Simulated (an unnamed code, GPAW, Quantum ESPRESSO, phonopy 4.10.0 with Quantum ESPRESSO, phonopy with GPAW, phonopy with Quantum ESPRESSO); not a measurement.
**K3SCl (Pm-3m): zone-centre modes from displaced atoms**

Is this structure of K3SCl (Pm-3m) stable at the zone centre, and do the programs agree?

Calculated with Quantum ESPRESSO 7.5; DFT LDA, scalar-relativistic, plane waves, PseudoDojo norm-conserving pseudopotentials (first level).

The structure was built from a prototype and need not be the compound's stable phase.

### Step 1. Set-up

Symmetry: Pm-3m, No. 221, cubic system. The conventional cell has a = 6.118 Å, b = 6.118 Å, c = 6.118 Å, α = 90.00°, β = 90.00°, γ = 90.00°. Nearest to Cl lie 12 K at 4.33 Å. Nearest to S lie 6 K at 3.06 Å. K has 2 S at 3.06 Å nearest. Farther neighbours and most contacts between anions are not listed.

### Step 2. A probe with smearing

A cheap run with smearing and empty bands tells whether the crystal has a gap, which sets the smearing width and the k meshes later on.

This step: DFT LDA, scalar-relativistic, plane waves, PAW; PAW set soft_1 (unnamed code).

The input, input.yaml:

```yaml
crystal:
  lattice:
    - [6.118, 0.0, 0.0]
    - [0.0, 6.118, 0.0]
    - [0.0, 0.0, 6.118]
  atoms:
    - { symbol: Cl, position: [0.0, 0.0, 0.0] }
    - { symbol: S, position: [0.5, 0.5, 0.5] }
    - { symbol: K, position: [0.5, 0.5, 0.0] }
    - { symbol: K, position: [0.5, 0.0, 0.5] }
    - { symbol: K, position: [0.0, 0.5, 0.5] }
kpoints:
  mp_grid: { grid: [4, 4, 4] }
hamiltonian:
  xc: lda
  pseudopotentials: { kind: paw, paw: { folder: soft_1 }, xc_functional: pbe }
scf:
  occupations: { method: gaussian, width: 0.1 }
output:
  forces: true
  stress: true
  eigenvalues: true
```

Command:

```bash
$ dft run input.yaml --threads 4 --pin off --max-ram 9216MiB --backend cpu --events-out ev --progress --plain --runs-dir out
```

Numbers of over 12 decimals in the logs are rounded to 6 here.

The program printed:

```text
Engine: dft, aarch64-unknown-linux-gnu
Pseudopotentials: kind: paw
Pseudopotential: Cl, paw, valence charge 7, recommended cutoff 420 eV (normal), soft_1/Cl.paw
Pseudopotential: S, paw, valence charge 6, recommended cutoff 420 eV (normal), soft_1/S.paw
Pseudopotential: K, paw, valence charge 9, recommended cutoff 420 eV (normal), soft_1/K.paw
Functional definition: SPW92
  exchange = slater_x
  correlation = pw_c
Crystal: 5 atoms, lattice volume = 228.996 Å³
Basis set: ecut = 420 eV, 4457 PW (Γ)
Bands: 25, of which v1, the nominal top of the filled ones, is band 20 counted from 1 (19 counted from 0)
Symmetry: 48 space group operations
Space group: Pm-3m (ITA 221), of the structure as read, at distance tolerance 6.1e-5 Å
k-points: 10 of 64
Non-local potential: Cl, projectors of the file, l = 0: 2, l = 1: 2, l = 2: 1
Non-local potential: S, projectors of the file, l = 0: 2, l = 1: 2, l = 2: 1
[...]
--- Forces (eV/Å), atoms counted from 1 ---
  atom   1  Cl    -0.00000000    -0.00000000     0.00000000
  atom   2  S      0.00000000     0.00000000     0.00000000
  atom   3  K      0.00000000    -0.00000000     0.00000000
  atom   4  K      0.00000000    -0.00000000    -0.00000000
  atom   5  K      0.00000000     0.00000000    -0.00000000
  max |Σ_I F_I| component: 3.82e-29 eV/Å
--- Stress (GPa, compression-positive) ---
       -1.855997       0.000000       0.000000
       -0.000000      -1.855997       0.000000
        0.000000       0.000000      -1.855997
  P = ⅓ Tr σ = -1.8560 GPa (-18.560 kbar)
--- Band table (eV; the first three rows and the last of 10) ---
  k-point 0: bands = [... 16 lower, -0.8907, 0.6475, 0.6475, 0.6475, 2.2381, 4.5971, 4.5971, 5.4344, ... 1 higher]
  k-point 1: bands = [... 16 lower, -0.8893, 0.2818, 0.6121, 0.6121, 2.7191, 4.5489, 4.8865, 5.5698, ... 1 higher]
  k-point 2: bands = [... 16 lower, -0.8878, -0.0184, 0.5775, 0.5775, 3.6646, 3.7730, 5.3725, 5.7481, ... 1 higher]
  k-point 9: bands = [... 16 lower, -0.9524, -0.0770, -0.0770, -0.0770, 5.1588, 5.2530, 5.2530, 5.2530, ... 1 higher]
[key lines of the parts left out:]
SCF converged after 9 iterations
Free energy (F): -6408.150239 eV
Fermi energy:    1.446305 eV
```

Elapsed: 0.98 s, on 4 threads of Arm Neoverse V2, shared host; peak memory 0.46 GiB; 3.5 s of CPU time.

Worked out from the results:

```yaml
pressure: -1.856 GPa
gap_on_the_k_mesh: 1.591 eV
volume_per_atom: 45.80 Å³
```

A gap of 1.6 eV opens on this mesh, so the crystal is taken as an insulator; the start stands at -1.9 GPa.

### Step 3. The level's own cell, Quantum ESPRESSO LDA

A level has its own equilibrium cell, which is sought here; levels that aren't relaxed below take the first one's cell. Plane waves with PseudoDojo NC potentials: the basis doesn't move with the atoms and converges with the cutoff.

This step: DFT LDA, scalar-relativistic, plane waves, PseudoDojo norm-conserving pseudopotentials (Quantum ESPRESSO 7.5).

The input, relax.py:

```python
import os
import numpy as np
from ase.io import read, write
from ase.calculators.espresso import Espresso, EspressoProfile
from ase.constraints import FixSymmetry
from ase.optimize import BFGS
from ase.filters import FrechetCellFilter

def calculator(label):
    return Espresso(profile=EspressoProfile(command='mpirun -n 4 pw.x -nk 4', pseudo_dir=os.path.abspath('pseudo')), directory=label,
                    pseudopotentials={'Cl': 'Cl.upf', 'S': 'S.upf', 'K': 'K.upf'}, kpts=(4, 4, 4),
                    input_data=dict(ecutwfc=75.0, ecutrho=300.0, occupations='smearing', smearing='gaussian', degauss=0.002, conv_thr=1e-10,
                                    mixing_beta=0.7, electron_maxstep=200, tprnfor=True, tstress=True, disk_io='none'))

atoms = read('POSCAR')
atoms.set_constraint(FixSymmetry(atoms, symprec=1e-3))
atoms.calc = calculator('relax')
opt = BFGS(FrechetCellFilter(atoms), trajectory='relax.traj')
if not opt.run(fmax=0.002, steps=80):
    raise RuntimeError('relaxation not converged')
print('cell', atoms.cell.cellpar().round(4), 'volume per atom', round(atoms.get_volume() / len(atoms), 4))
```

The input, POSCAR:

```
Cl S  K 
 1.0000000000000000
     6.1180000000000003    0.0000000000000000    0.0000000000000000
     0.0000000000000000    6.1180000000000003    0.0000000000000000
     0.0000000000000000    0.0000000000000000    6.1180000000000003
 Cl  S   K  
   1   1   3
Direct
  0.0000000000000000  0.0000000000000000  0.0000000000000000
  0.4999999999999999  0.4999999999999999  0.4999999999999999
  0.4999999999999999  0.4999999999999999  0.0000000000000000
  0.4999999999999999  0.0000000000000000  0.4999999999999999
  0.0000000000000000  0.4999999999999999  0.4999999999999999
```

Command:

```bash
$ python relax.py
```

The program printed:

```text
[clock times left out]
Step          Energy          fmax
BFGS:    0    -3195.507164        0.532827
BFGS:    1    -3195.519199        0.521944
BFGS:    2    -3195.735998        0.183736
BFGS:    3    -3195.758962        0.048244
BFGS:    4    -3195.760509        0.003103
BFGS:    5    -3195.760514        0.000035
cell [ 5.7674  5.7674  5.7674 90.     90.     90.    ] volume per atom 38.3689
```

Relaxation path:

| step | energy less that of the first step (eV) | volume (Å³) |
| --- | --- | --- |
| 1 | 0.0000 | 229.00 |
| 2 | -0.0120 | 227.95 |
| 3 | -0.2288 | 202.18 |
| 4 | -0.2518 | 189.42 |
| 5 | -0.2533 | 192.00 |
| 6 | -0.2533 | 191.84 |

| conventional cell, symmetrised | before | after | change |
| --- | --- | --- | --- |
| a (Å) | 6.118 | 5.767 | -5.7 % |
| b (Å) | 6.118 | 5.767 | -5.7 % |
| c (Å) | 6.118 | 5.767 | -5.7 % |
| volume (Å³/atom) | 45.80 | 38.37 | -16.2 % |

Final coordinates:

```
Cl S K
1.0
     5.76744    0.00000    0.00000
     0.00000    5.76744    0.00000
     0.00000    0.00000    5.76744
Cl S K
1 1 3
Direct
  0.00000 0.00000 0.00000
  0.50000 0.50000 0.50000
  0.50000 0.50000 0.00000
  0.50000 0.00000 0.50000
  0.00000 0.50000 0.50000
```

Numbers from this step:

```yaml
volume_per_atom: 38.37 Å³
```

The cutoff is raised for this step, since the stress converges more slowly than the forces and a low one would shrink the cell.

### Step 4. Displaced cells, Quantum ESPRESSO LDA (own cell)

At the zone centre all cells move alike, so single atoms of the unit cell are moved, by 0.01 Å along the few directions that symmetry leaves unlike.

The input, forces.py:

```python
import os
import numpy as np
from ase.io import read, write
from ase.calculators.espresso import Espresso, EspressoProfile
from glob import glob

def calculator(label):
    return Espresso(profile=EspressoProfile(command='mpirun -n 4 pw.x -nk 4', pseudo_dir=os.path.abspath('pseudo')), directory=label,
                    pseudopotentials={'Cl': 'Cl.upf', 'S': 'S.upf', 'K': 'K.upf'}, kpts=(4, 4, 4),
                    input_data=dict(ecutwfc=64.0, ecutrho=256.0, occupations='smearing', smearing='gaussian', degauss=0.002, conv_thr=1e-10,
                                    mixing_beta=0.7, electron_maxstep=200, tprnfor=True, tstress=False, disk_io='none'))

forces = []
for name in sorted(glob('POSCAR-*')):
    atoms = read(name, format='vasp')
    atoms.calc = calculator(name.replace('POSCAR', 'disp'))
    forces.append(atoms.get_forces())
    print(name, 'energy', round(atoms.get_potential_energy(), 6), 'eV  largest force', round(float(abs(forces[-1]).max()), 5), 'eV/A', flush=True)
np.save('forces.npy', np.array(forces))
```

The input, POSCAR:

```
Cl S  K 
 1.0000000000000000
     5.7674409000000013    0.0000000000000000    0.0000000000000000
     0.0000000000000000    5.7674409000000013    0.0000000000000000
     0.0000000000000000    0.0000000000000000    5.7674409000000013
 Cl  S   K  
   1   1   3
Direct
  0.0000000000000000  0.0000000000000000  0.0000000000000000
  0.5000000000000000  0.5000000000000000  0.5000000000000000
  0.5000000000000000  0.5000000000000000  0.0000000000000000
  0.5000000000000000  0.0000000000000000  0.5000000000000000
  0.0000000000000000  0.5000000000000000  0.5000000000000000
```

The input, displace.py:

```python
import phonopy
from phonopy.interface.calculator import read_crystal_structure, write_supercells_with_displacements

cell, info = read_crystal_structure('POSCAR', interface_mode='vasp')
ph = phonopy.Phonopy(cell, supercell_matrix=[1, 1, 1], primitive_matrix='P')
ph.generate_displacements(distance=0.01)
write_supercells_with_displacements('vasp', ph.supercell, ph.supercells_with_displacements)
ph.save('phonopy_disp.yaml')
print(len(ph.supercells_with_displacements), 'displaced supercells of', len(ph.supercell), 'atoms')
```

Command:

```bash
$ python displace.py
$ python forces.py
```

The program printed:

```text
POSCAR-001 energy -3195.754866 eV  largest force 0.00467 eV/A
POSCAR-002 energy -3195.754624 eV  largest force 0.04507 eV/A
POSCAR-003 energy -3195.754716 eV  largest force 0.03915 eV/A
```

The largest force components lie between 0.0047 and 0.045 eV/Å; forces this small want a tight SCF.

### Step 5. Force constants by phonopy, Quantum ESPRESSO LDA (own cell)

Forces over shifts give the constants, symmetry fills in the rest, and the drift of the forces is removed so that the acoustic modes vanish at Γ.

The input, phonons.py:

```python
import numpy as np
import phonopy

ph = phonopy.load('phonopy_disp.yaml', produce_fc=False, is_nac=False)
f = np.load('forces.npy')
ph.forces = f - f.mean(axis=1, keepdims=True)
ph.produce_force_constants()
ph.symmetrize_force_constants()
ph.run_qpoints([[0, 0, 0]])
print('THz', np.round(ph.qpoints.frequencies[0], 3))
ph.set_irreps([0, 0, 0], degeneracy_tolerance=0.05)
ph.show_irreps()
```

Command:

```bash
$ python phonons.py
```

The program printed:

```text
THz [-2.444 -2.444 -2.444 -1.473 -1.473 -1.473 -0.    -0.     0.     2.761
  2.761  2.761  8.034  8.034  8.034]

-------------------------------
  Irreducible representations
-------------------------------
q-point: [0. 0. 0.]
Point group: m-3m
Point group at q-point: m-3m

Original rotation matrices:

     1         2         3         4         5         6
 --------  --------  --------  --------  --------  --------
  1  0  0  -1  0  0   0 -1  0   0  1  0  -1  0  0   1  0  0
  0  1  0   0 -1  0   1  0  0  -1  0  0   0 -1  0   0  1  0
  0  0  1   0  0 -1   0  0  1   0  0 -1   0  0  1   0  0 -1

     7         8         9        10        11        12
 --------  --------  --------  --------  --------  --------
  0  1  0   0 -1  0   1  0  0  -1  0  0   0 -1  0   0  1  0
 -1  0  0   1  0  0   0 -1  0   0  1  0  -1  0  0   1  0  0
  0  0  1   0  0 -1   0  0 -1   0  0  1   0  0 -1   0  0  1

    13        14        15        16        17        18
 --------  --------  --------  --------  --------  --------
 -1  0  0   1  0  0   0  1  0   0 -1  0   0  0  1   0  0 -1
  0  1  0   0 -1  0   1  0  0  -1  0  0   1  0  0  -1  0  0
  0  0 -1   0  0  1   0  0 -1   0  0  1   0  1  0   0 -1  0

    19        20        21        22        23        24
 --------  --------  --------  --------  --------  --------
  0  0  1   0  0 -1   0  0  1   0  0 -1   0  0  1   0  0 -1
  0 -1  0   0  1  0  -1  0  0   1  0  0   0  1  0   0 -1  0
  1  0  0  -1  0  0   0 -1  0   0  1  0  -1  0  0   1  0  0

    25        26        27        28        29        30
 --------  --------  --------  --------  --------  --------
  0  0 -1   0  0  1   0  0 -1   0  0  1   0  0 -1   0  0  1
  1  0  0  -1  0  0   0 -1  0   0  1  0  -1  0  0   1  0  0
  0 -1  0   0  1  0  -1  0  0   1  0  0   0  1  0   0 -1  0

    31        32        33        34        35        36
 --------  --------  --------  --------  --------  --------
  0  0 -1   0  0  1   0  1  0   0 -1  0   1  0  0  -1  0  0
[...]
37        38        39        40        41        42
 --------  --------  --------  --------  --------  --------
[...]
43        44        45        46        47        48
 --------  --------  --------  --------  --------  --------
[...]
Transformation matrix:

 1.000  0.000  0.000
 0.000  1.000  0.000
 0.000  0.000  1.000

Rotation matrices after transformation matrix:

     E         i        C4        S4       C4^2       sgh
 --------  --------  --------  --------  --------  --------
[...]
C4        S4       C4^2       sgh       C2        sgd
 --------  --------  --------  --------  --------  --------
[...]
C4^2       sgh       C2        sgd       C3        S6
 --------  --------  --------  --------  --------  --------
[...]
C2        sgd       C3        S6        C4        S4
 --------  --------  --------  --------  --------  --------
[...]
C3        S6        C2        sgd       C3        S6
 --------  --------  --------  --------  --------  --------
[...]
C4        S4        C3        S6        C4        S4
 --------  --------  --------  --------  --------  --------
[...]
0  1  0   0 -1  0   0  0  1   0  0 -1   0  0  1   0  0 -1
  1  0  0  -1  0  0   1  0  0  -1  0  0   0 -1  0   0  1  0

    C3        S6        C2        sgd       C3        S6
 --------  --------  --------  --------  --------  --------
  0 -1  0   0  1  0  -1  0  0   1  0  0   0 -1  0   0  1  0
  0  0  1   0  0 -1   0  0  1   0  0 -1   0  0 -1   0  0  1
 -1  0  0   1  0  0   0  1  0   0 -1  0   1  0  0  -1  0  0

    C2        sgd       C3        S6        C4        S4
 --------  --------  --------  --------  --------  --------
 -1  0  0   1  0  0   0  1  0   0 -1  0   1  0  0  -1  0  0
  0  0 -1   0  0  1   0  0 -1   0  0  1   0  0 -1   0  0  1
  0 -1  0   0  1  0  -1  0  0   1  0  0   0  1  0   0 -1  0

Character table:

  1 (  -2.444): T1u
    ( 3,   0.0) ( 3, 180.0) ( 1,   0.0) ( 1, 180.0) ( 1, 180.0) ( 1,   0.0)
    ( 1,   0.0) ( 1, 180.0) ( 1, 180.0) ( 1,   0.0) ( 1, 180.0) ( 1,   0.0)
    ( 1, 180.0) ( 1,   0.0) ( 1, 180.0) ( 1,   0.0) ( 0,   0.0) ( 0,   0.0)
    ( 1, 180.0) ( 1,   0.0) ( 0,   0.0) ( 0,   0.0) ( 1,   0.0) ( 1, 180.0)
    ( 0,   0.0) ( 0,   0.0) ( 1, 180.0) ( 1,   0.0) ( 0,   0.0) ( 0,   0.0)
    ( 1,   0.0) ( 1, 180.0) ( 0,   0.0) ( 0,   0.0) ( 1,   0.0) ( 1, 180.0)
    ( 0,   0.0) ( 0,   0.0) ( 1, 180.0) ( 1,   0.0) ( 0,   0.0) ( 0,   0.0)
    ( 1, 180.0) ( 1,   0.0) ( 0,   0.0) ( 0,   0.0) ( 1,   0.0) ( 1, 180.0)

  4 (  -1.473): T2u
    ( 3,   0.0) ( 3, 180.0) ( 1, 180.0) ( 1,   0.0) ( 1, 180.0) ( 1,   0.0)
    ( 1, 180.0) ( 1,   0.0) ( 1, 180.0) ( 1,   0.0) ( 1,   0.0) ( 1, 180.0)
    ( 1, 180.0) ( 1,   0.0) ( 1,   0.0) ( 1, 180.0) ( 0,   0.0) ( 0,   0.0)
    ( 1,   0.0) ( 1, 180.0) ( 0,   0.0) ( 0,   0.0) ( 1, 180.0) ( 1,   0.0)
    ( 0,   0.0) ( 0,   0.0) ( 1,   0.0) ( 1, 180.0) ( 0,   0.0) ( 0,   0.0)
    ( 1, 180.0) ( 1,   0.0) ( 0,   0.0) ( 0,   0.0) ( 1, 180.0) ( 1,   0.0)
    ( 0,   0.0) ( 0,   0.0) ( 1,   0.0) ( 1, 180.0) ( 0,   0.0) ( 0,   0.0)
    ( 1,   0.0) ( 1, 180.0) ( 0,   0.0) ( 0,   0.0) ( 1, 180.0) ( 1,   0.0)

  7 (  -0.000): T1u
[...]
10 (   2.761): T1u
[...]
13 (   8.034): T1u
    ( 3,   0.0) ( 3, 180.0) ( 1,   0.0) ( 1, 180.0) ( 1, 180.0) ( 1,   0.0)
    ( 1,   0.0) ( 1, 180.0) ( 1, 180.0) ( 1,   0.0) ( 1, 180.0) ( 1,   0.0)
    ( 1, 180.0) ( 1,   0.0) ( 1, 180.0) ( 1,   0.0) ( 0,   0.0) ( 0,   0.0)
    ( 1, 180.0) ( 1,   0.0) ( 0,   0.0) ( 0,   0.0) ( 1,   0.0) ( 1, 180.0)
    ( 0,   0.0) ( 0,   0.0) ( 1, 180.0) ( 1,   0.0) ( 0,   0.0) ( 0,   0.0)
    ( 1,   0.0) ( 1, 180.0) ( 0,   0.0) ( 0,   0.0) ( 1,   0.0) ( 1, 180.0)
    ( 0,   0.0) ( 0,   0.0) ( 1, 180.0) ( 1,   0.0) ( 0,   0.0) ( 0,   0.0)
    ( 1, 180.0) ( 1,   0.0) ( 0,   0.0) ( 0,   0.0) ( 1,   0.0) ( 1, 180.0)
```

Numbers from this step:

| Item | Value |
| --- | --- |
| highest optical zone-centre mode (no LO-TO term) | 268.0 cm⁻¹ |
| lowest optical zone-centre mode | -81.53 cm⁻¹ |

No LO-TO term; unit eigenvectors of the mass-weighted matrix. The modes at Γ (shares of kinetic energy by element, %) (negative means imaginary):

| mode | frequency (cm⁻¹) | symmetry | Cl % | S % | K % |
| --- | --- | --- | --- | --- | --- |
| 1 | -81.5 | T1u | 62 | 1 | 37 |
| 2 | -81.5 | T1u | 62 | 1 | 37 |
| 3 | -81.5 | T1u | 62 | 1 | 37 |
| 4 | -49.1 | T2u | 0 | 0 | 100 |
| 5 | -49.1 | T2u | 0 | 0 | 100 |
| 6 | -49.1 | T2u | 0 | 0 | 100 |
| 7 | 0.0 | T1u | 19 | 17 | 63 |
| 8 | 0.0 | T1u | 19 | 17 | 63 |
| 9 | 0.0 | T1u | 19 | 17 | 63 |
| 10 | 92.1 | T1u | 18 | 33 | 49 |
| 11 | 92.1 | T1u | 18 | 33 | 49 |
| 12 | 92.1 | T1u | 18 | 33 | 49 |
| 13 | 268.0 | T1u | 0 | 49 | 51 |
| 14 | 268.0 | T1u | 0 | 49 | 51 |
| 15 | 268.0 | T1u | 0 | 49 | 51 |

Displacements in mode 3 (-81.5 cm⁻¹), the largest set to 1:
```
Cl1  0.03 -0.15  1.00
S2   0.00 -0.02  0.11
K3  -0.02  0.08  0.04
K4  -0.02 -0.01 -0.52
K5   0.00  0.08 -0.52
```

Displacements in mode 12 (92.1 cm⁻¹), the largest set to 1:
```
Cl1  0.05 -0.72  0.07
S2  -0.07  1.00 -0.10
K3   0.04 -0.51 -0.09
K4   0.04  0.85  0.05
K5  -0.06 -0.51  0.05
```

The lowest optical mode at Γ is imaginary, 82i cm⁻¹.

### Step 6. Displaced cells, GPAW LDA

Plane waves don't move with the atoms and converge with the cutoff; the PAW setups add fixed atomic parts.

This step: DFT LDA, scalar-relativistic, plane waves, GPAW PAW setups (GPAW 26.7.0).

The input, forces.py:

```python
import os
import numpy as np
from ase.io import read, write
from gpaw import GPAW, PW, FermiDirac
from glob import glob
from ase.parallel import parprint, world

def calculator(label):
    return GPAW(mode=PW(500), xc='LDA', kpts={'size': (4, 4, 4), 'gamma': True}, occupations=FermiDirac(0.01),
                convergence={'forces': 1e-4, 'density': 1e-7}, maxiter=200, txt=label + '.txt')

forces = []
for name in sorted(glob('POSCAR-*')):
    atoms = read(name, format='vasp')
    atoms.calc = calculator(name.replace('POSCAR', 'disp'))
    forces.append(atoms.get_forces())
    parprint(name, 'energy', round(atoms.get_potential_energy(), 6), 'eV  largest force', round(float(abs(forces[-1]).max()), 5), 'eV/A', flush=True)
if world.rank == 0:
    np.save('forces.npy', np.array(forces))
```

POSCAR is that of step 4.

displace.py is that of step 4.

Command:

```bash
$ python displace.py
$ mpirun -n 4 gpaw python forces.py
```

The program printed:

```text
POSCAR-001 energy -17.090073 eV  largest force 0.00466 eV/A
POSCAR-002 energy -17.08983 eV  largest force 0.04514 eV/A
POSCAR-003 energy -17.089923 eV  largest force 0.03918 eV/A
```

Worked out from the results:

| Item | Value |
| --- | --- |
| net force left over, by displaced cell | 0, 2.00e-5, 2.00e-5 eV/Å |

The largest force components lie between 0.0047 and 0.045 eV/Å; forces this small want a tight SCF.

(Part 1 of 2 ends here.)

[Host names and launcher messages were left out of these logs when they were recorded.]

[Logs are printed without paths, hosts, clocks, repeated set-up lines and the standing remarks that a program may print on its own settings, such as how far it seeks lower states.]

[Hosts, paths, dates, database ids (printed as entryN), source tags and the programs' standing remarks are cut or masked in the printed files.]
